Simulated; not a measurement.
# What other settings do to the phonons of SiGe (model cell, started as layered BN type), part 2 of 2

Wanted: the effect of changed and faulty phonon settings on SiGe (model cell, started as layered BN type).

DFT PBEsol, scalar-relativistic, plane waves, PAW.

So far. Step 2 (Linear response at the zone centre): Before it was imposed, the acoustic sum rule was missed by 2.2e-5 eV/Å². Small misses are needed for a sound result but don't prove that mesh and cutoff are converged. The lowest optical mode is real, 60.8 cm⁻¹. Step 3 (Phonons on a q mesh): Symmetry leaves 2 wavevectors to solve. The lowest mode among them, the acoustic zeros apart, lies at q = (0, -0.5, 0) and is real, 40.1 cm⁻¹.

The structure was built from a prototype and need not be the compound's stable phase.

### 5. Test: a typed displacement of 0.002 Å

The change under test: a typed displacement of 0.002 Å. A short step drowns in force noise and a long one picks up anharmonic terms. Against the base run the input also has finite displacements, to which this key belongs, in place of linear response, in the unit cell.

input.yaml

```yaml
crystal:
  lattice:
    - [4.2200806046, -3.1855e-06, 0.0]
    - [-2.1100375436, 3.6546986023, 0.0]
    - [0.0, 0.0, 5.3603301693]
  atoms:
    - { symbol: Si, position: [0.3333333333, 0.6666666667, 0.25] }
    - { symbol: Si, position: [0.6666666667, 0.3333333333, 0.75] }
    - { symbol: Ge, position: [0.6666666667, 0.3333333333, 0.25] }
    - { symbol: Ge, position: [0.3333333333, 0.6666666667, 0.75] }
kpoints:
  mp_grid: { grid: [12, 12, 8] }
hamiltonian:
  xc: pbesol
scf:
  occupations: { method: methfessel_paxton, width: 0.15 }
output:
  eigenvalues: true
phonons:
  method: fd
  supercell: [1, 1, 1]
  amplitude: 0.002
```

Started as:

```sh
> dft run input.yaml --threads 4 --pin off --max-ram 7168MiB --backend cpu --events-out ev --progress --plain --runs-dir out
```

Numbers of over 12 decimals in the logs are rounded to 6 here.

The program printed:

```text
[...]
Crystal: 4 atoms, lattice volume = 82.673 Å³
Basis set: ecut = 420 eV, 1595 PW (Γ), exchange–correlation on 60×60×72 points (8 copies of the dense FFT grid, shifted against one another)
Bands: 22, of which v1, the nominal top of the filled ones, is band 18 counted from 1 (17 counted from 0)
Symmetry: 24 space group operations
k-points: 95 of 1152
[...]
SCF iter   1: F=—  HF=-9748.615876 eV  |F-HF|=—  |Δ(HF+E_count)|=         —  Δρ=4.20e-3  dr2=1.78e-2  ethr=1.77e-3  ⟨swp⟩=5.3  Hψ=9487  notcnv=0
[...]
SCF iter   8: F=-9748.608883 eV  HF=-9748.608883 eV  |F-HF|=1.46e-11  |Δ(HF+E_count)|=  5.66e-10  S|Δr|=    0.00e0  Δρ=7.56e-8  dr2=3.63e-12  ethr=1.00e-12  ⟨swp⟩=3.2  Hψ=8883  notcnv=0
SCF 1 converged in 8 iterations: F = -9748.608883 eV  dr2 = 3.63e-12
[...]
Symmetry: 6 space group operations
k-points: 131 of 1152 (time reversal used)
[...]
iter 1 solved again at ethr=2.18e-8 eV; its pass at ethr=3.10e-3 eV (dr2=7.86e-6 eV) is discarded
[...]
SCF iter   7: F=-9748.608882 eV  HF=-9748.608882 eV  |F-HF|=0.00e0  |Δ(HF+E_count)|=  1.09e-11  S|Δr|=    0.00e0  Δρ=3.04e-8  dr2=6.49e-13  ethr=1.00e-12  ⟨swp⟩=4.1  Hψ=13161  notcnv=0
SCF 2 converged in 7 iterations: F = -9748.608882 eV  dr2 = 6.49e-13
Symmetry: 2 space group operations
k-points: 370 of 1152 (time reversal used)
[...]
SCF iter   6: F=-9748.608863 eV  HF=-9748.608863 eV  |F-HF|=1.82e-12  |Δ(HF+E_count)|=  2.36e-11  S|Δr|=    0.00e0  Δρ=6.13e-8  dr2=1.78e-12  ethr=1.00e-12  ⟨swp⟩=5.5  Hψ=36664  notcnv=0
SCF 3 converged in 6 iterations: F = -9748.608863 eV  dr2 = 1.78e-12
[...]
SCF iter   7: F=-9748.608882 eV  HF=-9748.608882 eV  |F-HF|=1.82e-12  |Δ(HF+E_count)|=  1.46e-11  S|Δr|=    0.00e0  Δρ=3.35e-8  dr2=6.76e-13  ethr=1.00e-12  ⟨swp⟩=4.1  Hψ=13215  notcnv=0
SCF 4 converged in 7 iterations: F = -9748.608882 eV  dr2 = 6.76e-13
[...]
SCF iter   6: F=-9748.608863 eV  HF=-9748.608863 eV  |F-HF|=1.82e-12  |Δ(HF+E_count)|=  2.00e-11  S|Δr|=    0.00e0  Δρ=4.92e-8  dr2=9.82e-13  ethr=1.00e-12  ⟨swp⟩=5.6  Hψ=36639  notcnv=0
SCF 5 converged in 6 iterations: F = -9748.608863 eV  dr2 = 9.82e-13
SCF converged after 8 iterations
[...]
Free energy (F): -9748.608883 eV
[...]
Internal energy: -9748.607985 eV  (E = F + TS)
E sigma→0 (E₀):  -9748.608659 eV
Entropy (-TS):   -0.000898 eV (-0.225 meV/atom)
Fermi energy:    7.611085 eV
[...]
--- Band table (eV; the first three rows and the last of 95) ---
  k-point 0: bands = [... 14 lower, 4.8881, 4.8881, 7.6339, 7.6339, 8.5742, 9.0999, 9.0999, 9.2331]
  k-point 1: bands = [... 14 lower, 4.9568, 4.9568, 7.4510, 7.4510, 7.7225, 9.1713, 9.1713, 10.2197]
  k-point 2: bands = [... 14 lower, 5.1606, 5.1606, 6.7509, 7.0021, 7.0021, 9.3851, 9.3851, 10.7426]
  k-point 94: bands = [... 14 lower, 3.3724, 3.3724, 8.9992, 8.9992, 9.1722, 9.1722, 11.8920, 11.8920]
--- Phonons: 4 displaced members + reference (amplitude 0.002 Å, Σ member SCF iterations 26) ---
  symmetry images taken by strict's conditions (phonons.symmetry_images: auto; settled by no image being taken that strict refuses)
  ASR residual: 3.854e-5 → 0.000e0 eV/Å²; symmetrization residual: 2.774e-5 eV/Å²
  largest component of a force at the reference: 1.5e-16 eV/Å
  ASR residual per site (eV/Å²): 3.01e-5 3.01e-5 3.85e-5 3.85e-5
[...]
```

The job ended after 37 s (4 threads of Arm Neoverse V2, shared host; peak memory 0.83 GiB; 2.4 min of CPU time).

Numbers from this step:

```yaml
sum_rule_residual_before_enforcement: 3.85e-5 eV/Å²
lowest_optical_zone_centre_mode: 60.81 cm⁻¹
```

Patterns of degenerate modes are one choice out of their space. The modes at Γ (shares of kinetic energy by element, %):

| mode | frequency (cm⁻¹) | symmetry | Si % | Ge % |
| --- | --- | --- | --- | --- |
| 1 | 0.0 | acoustic | 28 | 72 |
| 2 | 0.0 | acoustic | 28 | 72 |
| 3 | 0.0 | acoustic | 28 | 72 |
| 4 | 60.8 | B1g | 12 | 88 |
| 5 | 61.0 | E2g | 27 | 73 |
| 6 | 61.0 | E2g | 27 | 73 |
| 7 | 80.1 | A2u | 72 | 28 |
| 8 | 80.7 | B1g | 88 | 12 |
| 9 | 350.3 | E1u | 72 | 28 |
| 10 | 350.3 | E1u | 72 | 28 |
| 11 | 370.3 | E2g | 73 | 27 |
| 12 | 370.3 | E2g | 73 | 27 |

With finite displacements and a typed displacement of 0.002 Å in place of linear response, the modes at Γ move by less than 0.1 cm⁻¹.

### 6. Test: a typed displacement of 0.03 Å

The change under test: a typed displacement of 0.03 Å. A short step drowns in force noise and a long one picks up anharmonic terms. Against the base run the input also has finite displacements, to which this key belongs, in place of linear response, in the unit cell.

input.yaml: that of step 5 with these lines changed.

```diff
@@ -21,2 +21,2 @@
   supercell: [1, 1, 1]
-  amplitude: 0.002
+  amplitude: 0.03
```

The program printed:

```text
Engine: dft, aarch64-unknown-linux-gnu
Pseudopotentials: kind: paw
Pseudopotential: Si, paw, valence charge 4, recommended cutoff 420 eV (normal), Si.paw
Pseudopotential: Ge, paw, valence charge 14, recommended cutoff 420 eV (normal), Ge.paw
Functional definition: PBEsol
  exchange = pbesol_x
  correlation = pbesol_c
Crystal: 4 atoms, lattice volume = 82.673 Å³
Basis set: ecut = 420 eV, 1595 PW (Γ), exchange–correlation on 60×60×72 points (8 copies of the dense FFT grid, shifted against one another)
Bands: 22, of which v1, the nominal top of the filled ones, is band 18 counted from 1 (17 counted from 0)
Symmetry: 24 space group operations
k-points: 95 of 1152
Non-local potential: Si, projectors of the file, l = 0: 2, l = 1: 2, l = 2: 2
Non-local potential: Ge, projectors of the file, l = 0: 2, l = 1: 2, l = 2: 3, l = 3: 1
PAW form: soft (Blöchl's): semilocal exchange-correlation on the pseudo side does not see the compensation charge
PAW frozen core: Si, regenerated for the run's functional, and the local potential with it (the file was generated under x = pbe(κ = 0.804, μ = 0.219515), c = pbe(β = 0.066725))
PAW frozen core: Ge, regenerated for the run's functional, and the local potential with it (the file was generated under x = pbe(κ = 0.804, μ = 0.219515), c = pbe(β = 0.066725))
PAW one-centre angular grid: Si, 110 points (default); XC on 64 Gauss nodes
PAW one-centre angular grid: Ge, 590 points (default); XC on 64 Gauss nodes
Initial density: superposition of atomic densities (neutral atoms: chi_scale 0, normalization atom), corrected by the library's trained network
Initial wavefunctions: pseudopotential atomic-orbital guess
Functional: x = pbesol(κ = 0.804, μ = 0.123457), c = pbesol(β = 0.046)
SCF iter   1: F=—  HF=-9748.615876 eV  |F-HF|=—  |Δ(HF+E_count)|=         —  Δρ=4.20e-3  dr2=1.78e-2  ethr=1.77e-3  ⟨swp⟩=5.3  Hψ=9487  notcnv=0
preconditioner: auto → LDOS  [metal: Δε(μ)=0.005 eV  Ē_g=18.322 eV  σ=0.150 eV  W_gap=0.03  n_scr=22 (ndim 8)  ℏωp=24.5 eV  f_vac=0.020  D(μ)=1.60/eV (n_scr^D=8)  β→1.0]
SCF iter   2: F=—  HF=-9748.608629 eV  |F-HF|=—  |Δ(HF+E_count)|=   7.25e-3  S|Δr|=    0.00e0  Δρ=1.22e-3  dr2=4.75e-4  ethr=4.94e-5  ⟨swp⟩=2.0  Hψ=3653  notcnv=0
SCF iter   3: F=—  HF=-9748.608914 eV  |F-HF|=—  |Δ(HF+E_count)|=   2.85e-4  S|Δr|=    0.00e0  Δρ=4.22e-4  dr2=8.13e-5  ethr=1.32e-6  ⟨swp⟩=2.0  Hψ=3800  notcnv=0
SCF iter   4: F=—  HF=-9748.608847 eV  |F-HF|=—  |Δ(HF+E_count)|=   6.72e-5  S|Δr|=    0.00e0  Δρ=1.37e-4  dr2=1.38e-5  ethr=2.26e-7  ⟨swp⟩=2.0  Hψ=3802  notcnv=0
SCF iter   5: F=—  HF=-9748.608883 eV  |F-HF|=—  |Δ(HF+E_count)|=   3.61e-5  S|Δr|=    0.00e0  Δρ=5.44e-5  dr2=2.27e-6  ethr=3.84e-8  ⟨swp⟩=2.5  Hψ=3521  notcnv=0
SCF iter   6: F=—  HF=-9748.608883 eV  |F-HF|=—  |Δ(HF+E_count)|=   5.02e-8  S|Δr|=    0.00e0  Δρ=1.18e-5  dr2=9.51e-8  ethr=6.30e-9  ⟨swp⟩=2.0  Hψ=3797  notcnv=0
SCF iter   7: F=-9748.608883 eV  HF=-9748.608883 eV  |F-HF|=1.32e-9  |Δ(HF+E_count)|=   7.28e-8  S|Δr|=    0.00e0  Δρ=1.12e-6  dr2=9.58e-10  ethr=2.78e-12  ⟨swp⟩=4.2  Hψ=10360  notcnv=0
SCF 1 converged in 7 iterations: F = -9748.608883 eV  dr2 = 9.58e-10
[...]
Symmetry: 6 space group operations
k-points: 131 of 1152 (time reversal used)
[...]
SCF 2 converged in 7 iterations: F = -9748.608628 eV  dr2 = 6.36e-11
Symmetry: 2 space group operations
k-points: 370 of 1152 (time reversal used)
[...]
SCF 3 converged in 7 iterations: F = -9748.604467 eV  dr2 = 2.60e-11
[...]
SCF 4 converged in 8 iterations: F = -9748.608532 eV  dr2 = 8.10e-12
[...]
SCF 5 converged in 7 iterations: F = -9748.604466 eV  dr2 = 1.25e-11
the harmonic batch is solved at displacements of 0.015 Å and a dr2 threshold of 1.0e-9 eV too, to whose constants those of the typed 0.03 Å and 1.0e-9 eV are held (scf.occupations.method, Limitations)
[...]
SCF 6 converged in 7 iterations: F = -9748.608883 eV  dr2 = 9.58e-10
[...]
SCF 7 converged in 7 iterations: F = -9748.608820 eV  dr2 = 2.07e-11
[...]
SCF 8 converged in 7 iterations: F = -9748.607779 eV  dr2 = 5.66e-12
[...]
```

Wall time 60 s (4 threads); peak memory 0.83 GiB.

The run was cut off at its time limit.

The program's message: “Warning: RAYON”

### 7. Summary of results

```
highest optical mode at the zone centre (no LO-TO term), base                            : 370 cm⁻¹
lowest optical zone-centre mode, base                                                    : 60.8 cm⁻¹
highest optical mode at the zone centre (no LO-TO term), a typed displacement of 0.002 Å : 370 cm⁻¹
lowest optical zone-centre mode, a typed displacement of 0.002 Å                         : 60.8 cm⁻¹
```

With Fermi-Dirac smearing 1 eV the run was stopped at its time limit after 60 s, which says nothing on the setting. With finite displacements and a typed displacement of 0.002 Å in place of linear response, the modes at Γ move by less than 0.1 cm⁻¹. With a typed displacement of 0.03 Å the run was stopped at its time limit after 60 s, which says nothing on the setting. The q mesh is too sparse to interpolate, so only the solved wavevectors are given. With no gap, or one that is small against the smearing, the frequencies hang on the k mesh and the smearing, most of all near Kohn anomalies. The starting cell was built on a prototype and not taken from a measurement, so the phase need not exist. These are harmonic frequencies at zero temperature: anharmonic shifts, linewidths and thermal expansion are left out.

[Logs are printed without paths, hosts, clocks, repeated set-up lines and the standing remarks that a program may print on its own settings, such as how far it seeks lower states.]

[Hosts, paths, dates, database ids (printed as entryN), source tags and the programs' standing remarks are cut or masked in the printed files.]
